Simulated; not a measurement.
# Random alloy of the monolayer 2H MoS2-WS2 line, x = 0.48 (75 atoms): geometry optimisation

Aim: bring random alloy of the monolayer 2H MoS2-WS2 line, x = 0.48 (75 atoms) to a nearby minimum of the energy and see what moves.

Calculated with an electronic-structure code; Kohn-Sham DFT, PBE, PAW (set soft_2), plane waves.

## Step 1: The structure

The cell holds 75 atoms: 13 Mo, 50 S and 12 W. Its edges and angles: a = 15.900 Å, b = 15.900 Å, c = 18.500 Å, α = 90.0°, β = 90.0°, γ = 120.0°. It derives from MoS2 (monolayer 2H MoS2-WS2) and WS2, repeated 5×5×1. Monolayer 2H MoS2-WS2: 75 atoms, 12 of 25 Mo sites given to W at random, cell and internal coordinates interpolated linearly between the end members (Vegard's rule); not relaxed, displaced by a Gaussian of 0.02 Å. Lattice constants are starting values near those of PBE. Vacuum lies along c.

Before any run, some limits are plain. The host structure and its lattice constant were typed by rule, without a check against the phase diagram. Only the Γ point is sampled in the main run, in a cell whose shortest periodic width is 14 Å. Spin–orbit coupling is left out, which matters for the levels of the heavy elements.

## Step 2: Single point at the start

A single point comes first, to see the forces before anything moves.

File input.yaml:

```yaml
crystal:
  lattice:
    - [15.9, 0.0, 0.0]
    - [-7.95, 13.7698, 0.0]
    - [0.0, 0.0, 18.5]
  atoms:
    - { symbol: Mo, position: [0.0016, 0.99911, 0.49943] }
    - { symbol: S, position: [0.13261, 0.06792, 0.58224] }
    - { symbol: S, position: [0.13498, 0.06556, 0.41562] }
    - { symbol: Mo, position: [0.00075, 0.20212, 0.49777] }
    - { symbol: S, position: [0.13265, 0.26611, 0.58596] }
    - { symbol: S, position: [0.13182, 0.26642, 0.41432] }
    - { symbol: Mo, position: [0.00048, 0.40085, 0.49881] }
    - { symbol: S, position: [0.13543, 0.46798, 0.58527] }
    - { symbol: S, position: [0.13397, 0.46567, 0.41514] }
    - { symbol: Mo, position: [0.99863, 0.59961, 0.50057] }
    - { symbol: S, position: [0.13218, 0.66609, 0.58399] }
    - { symbol: S, position: [0.13178, 0.66569, 0.41526] }
    - { symbol: W, position: [0.99876, 0.80034, 0.50179] }
    - { symbol: S, position: [0.13413, 0.86639, 0.58377] }
    - { symbol: S, position: [0.13362, 0.86912, 0.41533] }
    - { symbol: Mo, position: [0.19934, 0.00028, 0.50227] }
    - { symbol: S, position: [0.33393, 0.06756, 0.58505] }
    - { symbol: S, position: [0.33206, 0.06501, 0.41489] }
    - { symbol: Mo, position: [0.20016, 0.20085, 0.50091] }
    - { symbol: S, position: [0.33471, 0.26708, 0.58569] }
    - { symbol: S, position: [0.33329, 0.26849, 0.41582] }
    - { symbol: Mo, position: [0.19998, 0.40071, 0.49992] }
    - { symbol: S, position: [0.33586, 0.46887, 0.58709] }
    - { symbol: S, position: [0.33053, 0.46457, 0.41472] }
    - { symbol: Mo, position: [0.20084, 0.60127, 0.50034] }
    - { symbol: S, position: [0.33057, 0.66622, 0.58562] }
    - { symbol: S, position: [0.33418, 0.66777, 0.41503] }
    - { symbol: Mo, position: [0.19988, 0.80027, 0.50044] }
    - { symbol: S, position: [0.33367, 0.86684, 0.584] }
    - { symbol: S, position: [0.3339, 0.86684, 0.41649] }
    - { symbol: W, position: [0.40164, 0.00027, 0.49959] }
    - { symbol: S, position: [0.53284, 0.06728, 0.58481] }
    - { symbol: S, position: [0.53293, 0.06673, 0.4146] }
    - { symbol: W, position: [0.40055, 0.19935, 0.50132] }
    - { symbol: S, position: [0.53427, 0.26753, 0.58355] }
    - { symbol: S, position: [0.53408, 0.26774, 0.41424] }
    - { symbol: Mo, position: [0.39969, 0.40005, 0.49852] }
    - { symbol: S, position: [0.53434, 0.4679, 0.5838] }
    - { symbol: S, position: [0.53282, 0.46476, 0.41523] }
    - { symbol: W, position: [0.39878, 0.60163, 0.50044] }
    - { symbol: S, position: [0.53274, 0.66554, 0.58611] }
    - { symbol: S, position: [0.53446, 0.66397, 0.41661] }
    - { symbol: Mo, position: [0.40229, 0.80049, 0.4987] }
    - { symbol: S, position: [0.53429, 0.8664, 0.58408] }
    - { symbol: S, position: [0.53219, 0.86747, 0.41613] }
    - { symbol: Mo, position: [0.59959, 0.00076, 0.49876] }
    - { symbol: S, position: [0.73438, 0.06673, 0.58453] }
    - { symbol: S, position: [0.73384, 0.06793, 0.41608] }
    - { symbol: W, position: [0.60077, 0.2002, 0.50008] }
    - { symbol: S, position: [0.73428, 0.267, 0.58547] }
    - { symbol: S, position: [0.73118, 0.26313, 0.41639] }
    - { symbol: W, position: [0.60307, 0.40064, 0.49989] }
    - { symbol: S, position: [0.73308, 0.46649, 0.58475] }
    - { symbol: S, position: [0.73155, 0.46592, 0.41419] }
    - { symbol: W, position: [0.6001, 0.59957, 0.50054] }
    - { symbol: S, position: [0.73383, 0.6681, 0.58496] }
    - { symbol: S, position: [0.73471, 0.66391, 0.41457] }
    - { symbol: W, position: [0.60297, 0.80367, 0.49973] }
    - { symbol: S, position: [0.73322, 0.86634, 0.58617] }
    - { symbol: S, position: [0.73347, 0.86765, 0.41492] }
    - { symbol: W, position: [0.79863, 0.00046, 0.50054] }
    - { symbol: S, position: [0.93488, 0.06651, 0.58406] }
    - { symbol: S, position: [0.93422, 0.06702, 0.41557] }
    - { symbol: W, position: [0.80075, 0.20169, 0.5004] }
    - { symbol: S, position: [0.93654, 0.26828, 0.58544] }
    - { symbol: S, position: [0.93172, 0.26754, 0.41572] }
    - { symbol: W, position: [0.80178, 0.40152, 0.49957] }
    - { symbol: S, position: [0.93396, 0.46585, 0.58684] }
    - { symbol: S, position: [0.93038, 0.46411, 0.41349] }
    - { symbol: Mo, position: [0.79807, 0.59837, 0.50211] }
    - { symbol: S, position: [0.93195, 0.66472, 0.58593] }
    - { symbol: S, position: [0.9317, 0.66487, 0.41622] }
    - { symbol: W, position: [0.80047, 0.79937, 0.50152] }
    - { symbol: S, position: [0.93467, 0.86902, 0.58527] }
    - { symbol: S, position: [0.93537, 0.86683, 0.41395] }
kpoints:
  mp_grid: { grid: [1, 1, 1] }
hamiltonian:
  xc: pbe
scf:
  occupations: { method: fermi_dirac, width: 0.025 }
output:
  forces: true
```

The run is started by

```sh
> dft run input.yaml --threads 5 --pin off --max-ram 81920MiB --backend cuda --events-out ev --progress --plain --runs-dir out
```

Numbers of over 12 decimals in the logs are rounded to 6 here.

What it wrote:

```text
Engine: dft, x86_64-unknown-linux-gnu
Pseudopotentials: kind: paw
Pseudopotential: Mo, paw, valence charge 14, recommended cutoff 420 eV (normal), Mo.paw
Pseudopotential: S, paw, valence charge 6, recommended cutoff 420 eV (normal), S.paw
Pseudopotential: W, paw, valence charge 14, recommended cutoff 420 eV (normal), W.paw
Functional definition: PBE
  parameter kappa = 0.804
  parameter beta = 0.066725
  exchange = pbe_x(kappa = kappa, mu = beta*pi^2/3)
  correlation = pbe_c(beta = beta)
device memory: the entry about to start is reckoned to put 6.8 GiB on a device that reports 78.6 GiB free
GPU FFT provider: cuFFT
GPU libraries: cuBLAS 13.8.2, cuFFT 12.4.0, cuSOLVER 12.3.4
Crystal: 75 atoms, lattice volume = 4050.387 Å³
Basis set: ecut = 420 eV, 79165 PW (Γ), exchange–correlation on 216×216×250 points (8 copies of the dense FFT grid, shifted against one another)
Bands: 400, of which v1, the nominal top of the filled ones, is band 325 counted from 1 (324 counted from 0)
Symmetry: 1 space group operations
Space group: P1 (ITA 1), of the structure as read, at distance tolerance 1.6e-4 Å
k-points: 1
Non-local potential: Mo, projectors of the file, l = 0: 3, l = 1: 2, l = 2: 2, l = 3: 1
Non-local potential: S, projectors of the file, l = 0: 2, l = 1: 2, l = 2: 2
Non-local potential: W, projectors of the file, l = 0: 3, l = 1: 2, l = 2: 2, l = 3: 1
PAW form: soft (Blöchl's): semilocal exchange-correlation on the pseudo side does not see the compensation charge
PAW one-centre angular grid: Mo, 590 points (default); XC on 64 Gauss nodes
PAW one-centre angular grid: S, 110 points (default); XC on 64 Gauss nodes
PAW one-centre angular grid: W, 590 points (default); XC on 64 Gauss nodes
Initial density: superposition of atomic densities (neutral atoms: chi_scale 0, normalization atom), corrected by the library's trained network
Initial wavefunctions: pseudopotential atomic-orbital guess
GPU buffer pool allocated for 1458000 grid points (all kernels)
GPU transforms: local potential and band sums: pruned to the plane-wave sphere, on 108×108×125
Functional: x = pbe(κ = 0.804, μ = 0.219515), c = pbe(β = 0.066725)
SCF iter   1: F=—  HF=-234213.143748 eV  |F-HF|=—  |Δ(HF+E_count)|=         —  Δρ=3.43e-3  dr2=8.18e-1  ethr=1.77e-3  ⟨swp⟩=8.0  Hψ=1709  notcnv=0  defer=7
preconditioner: auto → Resta (q_TF=auto, 2.011 Å⁻¹)  ε∞=3.4  [insulator: Δε(μ)=1.976 eV  Ē_g=7.920 eV  σ=0.025 eV  W_gap=1.00  n_scr=538 (ndim 8)  ℏωp=12.4 eV  f_vac=0.638  D(μ)=0.00/eV (n_scr^D=0)  ε∞_Penn≈3.4  vacuum switching on, ρ_ref=4.5e-3 e/Å³]
SCF iter   2: F=—  HF=-234213.256598 eV  |F-HF|=—  |Δ(HF+E_count)|=   1.13e-1  Δρ=2.59e-3  dr2=7.98e-1  ethr=1.26e-4  ⟨swp⟩=3.0  Hψ=675  notcnv=0  defer=59
SCF iter   3: F=—  HF=-234213.206541 eV  |F-HF|=—  |Δ(HF+E_count)|=   5.01e-2  Δρ=1.49e-3  dr2=5.82e-2  ethr=1.23e-4  ⟨swp⟩=6.0  Hψ=511  notcnv=0  defer=37
automatic band count: iteration 3 solves 377 bands in place of 400: the levels show a gap, and the empty bands left out lie too high to hold charge; the band table lists the bands solved (type scf.n_extra_bands for more)
SCF iter   4: F=—  HF=-234213.254547 eV  |F-HF|=—  |Δ(HF+E_count)|=   4.80e-2  Δρ=7.47e-4  dr2=3.75e-2  ethr=8.96e-6  ⟨swp⟩=3.0  Hψ=633  notcnv=0  defer=32
SCF iter   5: F=—  HF=-234213.259367 eV  |F-HF|=—  |Δ(HF+E_count)|=   4.82e-3  Δρ=1.71e-4  dr2=2.57e-3  ethr=5.77e-6  ⟨swp⟩=2.0  Hψ=502  notcnv=0  defer=32
SCF iter   6: F=—  HF=-234213.257823 eV  |F-HF|=—  |Δ(HF+E_count)|=   1.54e-3  Δρ=9.66e-5  dr2=6.83e-4  ethr=3.96e-7  ⟨swp⟩=3.0  Hψ=571  notcnv=0  defer=32
SCF iter   7: F=—  HF=-234213.257768 eV  |F-HF|=—  |Δ(HF+E_count)|=   5.49e-5  Δρ=4.49e-5  dr2=1.92e-4  ethr=1.05e-7  ⟨swp⟩=2.0  Hψ=502  notcnv=0  defer=32
SCF iter   8: F=—  HF=-234213.257788 eV  |F-HF|=—  |Δ(HF+E_count)|=   1.98e-5  Δρ=2.81e-5  dr2=9.74e-5  ethr=2.96e-8  ⟨swp⟩=2.0  Hψ=520  notcnv=0  defer=32
SCF iter   9: F=—  HF=-234213.260107 eV  |F-HF|=—  |Δ(HF+E_count)|=   2.32e-3  Δρ=1.51e-5  dr2=1.08e-5  ethr=1.50e-8  ⟨swp⟩=2.0  Hψ=532  notcnv=0  defer=32
SCF iter  10: F=—  HF=-234213.260107 eV  |F-HF|=—  |Δ(HF+E_count)|=   4.18e-7  Δρ=1.03e-5  dr2=1.02e-5  ethr=1.66e-9  ⟨swp⟩=3.0  Hψ=618  notcnv=0  defer=32
SCF iter  11: F=—  HF=-234213.260107 eV  |F-HF|=—  |Δ(HF+E_count)|=   7.12e-7  Δρ=4.67e-6  dr2=2.14e-6  ethr=1.57e-9  ⟨swp⟩=2.0  Hψ=506  notcnv=0  defer=32
SCF iter  12: F=—  HF=-234213.260106 eV  |F-HF|=—  |Δ(HF+E_count)|=   1.66e-7  Δρ=1.37e-6  dr2=1.17e-7  ethr=3.30e-10  ⟨swp⟩=2.0  Hψ=452  notcnv=0  defer=32
SCF iter  13: F=-234213.260107 eV  HF=-234213.260107 eV  |F-HF|=8.68e-8  |Δ(HF+E_count)|=   1.91e-7  Δρ=7.78e-7  dr2=3.63e-8  ethr=1.54e-11  ⟨swp⟩=4.0  Hψ=1251  notcnv=0
SCF 1 converged in 13 iterations: F = -234213.260107 eV  dr2 = 3.63e-8
  greatest PAW one-centre occupation: 1.000 electrons in one spin orbital (limit 2), on the W atom at site 39 (counted from 0), in its partial waves of l = 0
SCF converged after 13 iterations
Free energy (F): -234213.260107 eV
Harris-Foulkes:  -234213.260107 eV  (|F-HF|=8.68e-8)
Internal energy: -234213.260107 eV  (E = F + TS)
E sigma→0 (E₀):  -234213.260107 eV
Fermi energy:    0.540218 eV
--- Per-component energies (eV) ---
  E_band       = -11420.575615
  E_kinetic    = 16498.181502
  E_local      = -355361.939258  (includes V_loc(G=0)·N_el)
  E_nonlocal   = 3275.313102
  E_hartree    = 169005.583716
  E_xc         = -10455.665838
  E_vxc        = -10230.365730  (∫ρ·V_xc dr)
  E_paw        = -174376.040487  (= ΣΔE_a)
  E_vpaw       = -3612.923729  (= ΣTr[D̂ρ^β])
  E_aug_tail   = -0.000135  (compensation charges beyond the density's cutoff)
  E_ewald      = 117201.307292
  E_smearing   = -0.000000  (= −TS)
  E_closure    = -0.000000  (closes the sum)
  Σ components = -234213.260107   (vs F -234213.260107, Δ=0.00e0)
--- Forces (eV/Å), atoms counted from 1 ---
  atom   1  Mo    -0.62648022     0.31218386    -0.34629496
  atom   2  S      0.11640991    -0.04601550     0.96136099
  atom   3  S     -0.16169877     0.32476621     0.03392310
  atom   4  Mo     0.14932319    -0.46672237     1.05639327
  atom   5  S     -0.08797917     0.20257682    -0.48236268
  atom   6  S      0.34590632     0.18031120     0.13524085
  atom   7  Mo    -0.01700097     0.13565917     0.70536884
  atom   8  S     -0.28062195    -0.09617888    -0.32476262
  atom   9  S     -0.17739033     0.33939824     0.02303394
  atom  10  Mo     0.34551908    -0.42657473    -0.24502273
  atom  11  S      0.04513045     0.11823192     0.15844436
  atom  12  S      0.00970782     0.16936094     0.18110745
  atom  13  W      0.54347716    -0.39375627    -0.75002225
  atom  14  S     -0.24914986    -0.06039484     0.63675003
[...]
atom  74  S     -0.06141600    -0.27782214     0.25234511
  atom  75  S     -0.32553192    -0.27124859     0.42581306
  max |Σ_I F_I| component: 1.83e-5 eV/Å
```

Run time: 2.8 s. Hardware: 1 × NVIDIA H100 80GB HBM3 with 5 threads of AMD EPYC 7R13 (Zen 3), shared host; peak memory 1.7 GiB.

The column dr2 measures how far the density is from self-consistency, as an energy; F and HF (Harris–Foulkes) agree once it is small.

That memory is the host's; the program planned up to 6.8 GiB on the GPU.

Read from the output:

```yaml
free_energy: -234213.2601 eV
free_energy_per_atom: -3122.8435 eV/atom
scf_cycles: 13
r_m_s_force_component: 0.3869 eV/Å
longest_force: 1.429 eV/Å
fermi_energy: 0.5402 eV
```

The r.m.s. force component of 0.39 eV/Å sets the starting point.

Length of the force by element:

```csv
element,coordination,atoms,mean length of the force (eV/Å),spread,least,most
Mo,all,13,0.847,0.231,0.56,1.27
S,all,50,0.467,0.193,0.195,0.970
W,all,12,0.915,0.265,0.479,1.43
```

## Step 3: Relaxation

The atoms are relaxed in the fixed cell, aiming at the force tolerance of the input.

input.yaml: that of step 2 with these lines changed.

```diff
@@ -15 +15,4 @@
   forces: true
+relax:
+  f_tol: 0.04
+  max_steps: 150
```

What it wrote:

```text
[...]
GPU FFT provider: cuFFT
GPU libraries: cuBLAS 13.8.2, cuFFT 12.4.0, cuSOLVER 12.3.4
Crystal: 75 atoms, lattice volume = 4050.387 Å³
Basis set: ecut = 420 eV, 79165 PW (Γ), exchange–correlation on 216×216×250 points (8 copies of the dense FFT grid, shifted against one another)
Bands: 400, of which v1, the nominal top of the filled ones, is band 325 counted from 1 (324 counted from 0)
Symmetry: 1 space group operations
[...]
k-points: 1
[...]
GPU buffer pool allocated for 1458000 grid points (all kernels)
[...]
SCF iter   1: F=—  HF=-234213.143736 eV  |F-HF|=—  |Δ(HF+E_count)|=         —  Δρ=3.43e-3  dr2=8.18e-1  ethr=1.77e-3  ⟨swp⟩=8.0  Hψ=1709  notcnv=0  defer=7
[...]
SCF iter   9: F=-234213.260104 eV  HF=-234213.260107 eV  |F-HF|=3.58e-6  |Δ(HF+E_count)|=   1.04e-5  Δρ=1.49e-5  dr2=1.01e-5  ethr=6.15e-9  ⟨swp⟩=3.0  Hψ=1419  notcnv=0
SCF 1 converged in 9 iterations: F = -234213.260104 eV  dr2 = 1.01e-5
[...]
relax step   1: F+E_penalty+E_count = -234213.26010351 eV  Δ(F+E_penalty+E_count) = +0.000e0 eV  max|allowed force component| = 1.355e0 eV/Å  Δτ_max = 0.0000 Å  (9 SCF iters, dr2 threshold 4.00e-5 eV, accepted)
[...]
relax step   2: F+E_penalty+E_count = -234213.63252212 eV  Δ(F+E_penalty+E_count) = -3.724e-1 eV  max|allowed force component| = 7.563e-1 eV/Å  Δτ_max = 0.1094 Å  (8 SCF iters, dr2 threshold 1.00e-4 eV, accepted)
[...]
relax step   3: F+E_penalty+E_count = -234213.92290377 eV  Δ(F+E_penalty+E_count) = -2.904e-1 eV  max|allowed force component| = 3.008e-2 eV/Å  Δτ_max = 0.0596 Å  (7 SCF iters, dr2 threshold 3.58e-5 eV, accepted)
[...]
relax step   4: F+E_penalty+E_count = -234213.92291839 eV  Δ(F+E_penalty+E_count) = -1.462e-5 eV  max|allowed force component| = 3.009e-2 eV/Å  Δτ_max = 0.0000 Å  (5 SCF iters, accepted)
SCF converged after 5 iterations
Free energy (F): -234213.922918 eV
[...]
Internal energy: -234213.922918 eV  (E = F + TS)
E sigma→0 (E₀):  -234213.922918 eV
Fermi energy:    0.553016 eV
[...]
--- Forces (eV/Å), atoms counted from 1 ---
  atom   1  Mo     0.00181647     0.00995954    -0.01197777
  atom   2  S      0.00059303     0.00738744     0.01163540
  atom   3  S     -0.00267989    -0.00154196     0.00726853
  atom   4  Mo     0.01589041     0.03009387     0.00049198
  atom   5  S     -0.01260672     0.00425852     0.00263364
  atom   6  S     -0.00599114     0.00159307    -0.00453577
  atom   7  Mo    -0.01788996     0.01281428     0.00468177
  atom   8  S     -0.00010173     0.00310361    -0.00512059
  atom   9  S      0.00156378     0.01371437    -0.00195748
  atom  10  Mo     0.00940144     0.01107627     0.00074573
  atom  11  S     -0.00781977    -0.00803801     0.00329845
  atom  12  S     -0.00884129    -0.00401094     0.00276139
  atom  13  W      0.01281023    -0.02633906     0.00010310
  atom  14  S      0.00189249    -0.01227867     0.00599479
[...]
atom  74  S     -0.00075923    -0.01535378     0.01793033
  atom  75  S     -0.00064263    -0.01459093    -0.01636267
  max |Σ_I F_I| component: 1.98e-5 eV/Å
--- Relaxed structure (4 steps of the walk, 4 accepted, 0 SCFs on fresh bases) ---
  F+E_penalty+E_count = -234213.92291839 eV   max|allowed force component| = 3.009e-2 eV/Å
  atoms:
    - { symbol: Mo, position: [0.000277626, 1.000268, 0.500039] }
    - { symbol: S, position: [0.133085, 0.066793, 0.584719] }
    - { symbol: S, position: [0.133191, 0.066850, 0.415318] }
    - { symbol: Mo, position: [0.000174867, 0.199903, 0.500060] }
[...]
- { symbol: S, position: [0.933399, 0.866631, 0.415266] }
```

It took 5.8 s on 1 × NVIDIA H100 80GB HBM3 with 5 threads; peak memory 1.8 GiB.

That memory is the host's; the program planned up to 6.8 GiB on the GPU.

Relaxation path:

```csv
step,energy less that of the first step (eV),largest force component (eV/Å)
1,0.0000,1.3550
2,-0.3724,0.7563
3,-0.6628,0.0301
4,-0.6628,0.0301
```

The atoms that moved most (Å):

```csv
atom,dx,dy,dz,length
S42,-0.041,0.039,-0.026,0.062
S57,-0.041,0.043,0.011,0.060
S23,-0.025,-0.030,-0.042,0.057
S69,0.025,0.036,0.037,0.057
Mo4,0.008,-0.031,0.042,0.053
S51,0.010,0.047,-0.020,0.052
S2,0.017,-0.016,0.046,0.051
Mo70,0.023,0.028,-0.036,0.051
```

The relaxation changed the energy by -8.84 meV/atom, and atoms moved by 0.033 Å r.m.s., 0.062 Å at most.

## Step 4: Local order after relaxation

Bonds before and after, by the cutoffs listed below:

```csv
pair,bonds before,bonds after,mean before (Å),mean after (Å),spread before (Å),spread after (Å)
S-Mo,78,78,2.414,2.414,0.025,0.003
S-W,72,72,2.419,2.415,0.026,0.004
```

Normalised to the volume that the atoms fill. g(r), total and by pair (bins of 0.2 Å):

```csv
r (Å),total,S-S,S-Mo,S-W,Mo-Mo,Mo-W,W-W
2.40,4.07,0.00,9.15,9.15,0.00,0.00,0.00
2.60,0.00,0.00,0.00,0.00,0.00,0.00,0.00
2.80,0.00,0.00,0.00,0.00,0.00,0.00,0.00
3.00,0.00,0.00,0.00,0.00,0.00,0.00,0.00
3.20,3.96,6.25,0.00,0.00,11.60,9.70,11.75
3.40,0.00,0.00,0.00,0.00,0.00,0.00,0.00
3.60,0.00,0.00,0.00,0.00,0.00,0.00,0.00
3.80,0.00,0.00,0.00,0.00,0.00,0.00,0.00
4.00,1.51,0.00,3.40,3.39,0.00,0.00,0.00
4.20,0.00,0.00,0.00,0.00,0.00,0.00,0.00
4.40,1.20,2.69,0.00,0.00,0.00,0.00,0.00
4.60,0.00,0.00,0.00,0.00,0.00,0.00,0.00
4.80,0.00,0.00,0.00,0.00,0.00,0.00,0.00
5.00,0.39,0.00,0.65,1.13,0.00,0.00,0.00
5.20,1.44,0.00,3.46,2.98,0.00,0.00,0.00
5.40,0.06,0.05,0.00,0.00,0.18,0.57,0.21
5.60,1.11,1.72,0.00,0.00,3.30,3.02,3.27
5.80,0.00,0.00,0.00,0.00,0.00,0.00,0.00
6.00,0.00,0.00,0.00,0.00,0.00,0.00,0.00
6.20,0.00,0.00,0.00,0.00,0.00,0.00,0.00
6.40,1.48,2.67,0.00,0.00,2.35,2.98,2.30
6.60,0.00,0.00,0.00,0.00,0.00,0.00,0.00
6.80,1.03,0.00,2.32,2.32,0.00,0.00,0.00
7.00,0.45,1.00,0.00,0.00,0.00,0.00,0.00
7.20,0.03,0.07,0.00,0.00,0.00,0.00,0.00
7.40,0.02,0.00,0.02,0.07,0.00,0.00,0.00
7.60,0.40,0.00,0.93,0.89,0.00,0.00,0.00
7.80,0.00,0.00,0.00,0.00,0.00,0.00,0.00
```

Bonds by pair of elements; cutoffs follow the first minimum of g(r), held within bounds set by covalent radii, and pairs that aren't listed don't count as bonded:

```csv
pair A-B,cutoff (Å),bonds,mean length (Å),spread (Å),shortest (Å),B about A,A about B
S-Mo,3.03,78,2.41,0.003,2.41,1.56,6
S-W,3.12,72,2.42,0.004,2.41,1.44,6
```

How many atoms have how many bonded neighbours:

```csv
element,mean,3,6
Mo,6,0,13
S,3,50,0
W,6,0,12
```

Bond angles, per cent of each kind in bins of 5°:

```csv
angle (°),S-Mo-S,S-W-S,Mo-S-W,Mo-S-Mo,W-S-W
80–85,60.0,60.0,100.0,100.0,100.0
85–90,0.0,0.0,0.0,0.0,0.0
90–95,0.0,0.0,0.0,0.0,0.0
95–100,0.0,0.0,0.0,0.0,0.0
100–105,0.0,0.0,0.0,0.0,0.0
105–110,0.0,0.0,0.0,0.0,0.0
110–115,0.0,0.0,0.0,0.0,0.0
115–120,0.0,0.0,0.0,0.0,0.0
120–125,0.0,0.0,0.0,0.0,0.0
125–130,0.0,0.0,0.0,0.0,0.0
130–135,1.5,0.0,0.0,0.0,0.0
135–140,38.5,40.0,0.0,0.0,0.0
```

Bond angles (no mean is given where the spread exceeds 20°):

```csv
angle,count,mean (°),spread (°)
S-Mo-S,195,-,-
S-W-S,180,-,-
Mo-S-W,68,82.3,0.1
Mo-S-Mo,44,82.4,0.1
W-S-W,38,82.4,0.1
```

Counting bonds as in the table, all Mo atoms have 6, all S atoms have 3 and all W atoms have 6 bonded neighbours.

(Part 1 of 3 ends here.)

[Logs are printed without paths, hosts, clocks, repeated set-up lines and the standing remarks that a program may print on its own settings, such as how far it seeks lower states.]

[Hosts, paths, dates, database ids (printed as entryN), source tags and the programs' standing remarks are cut or masked in the printed files.]
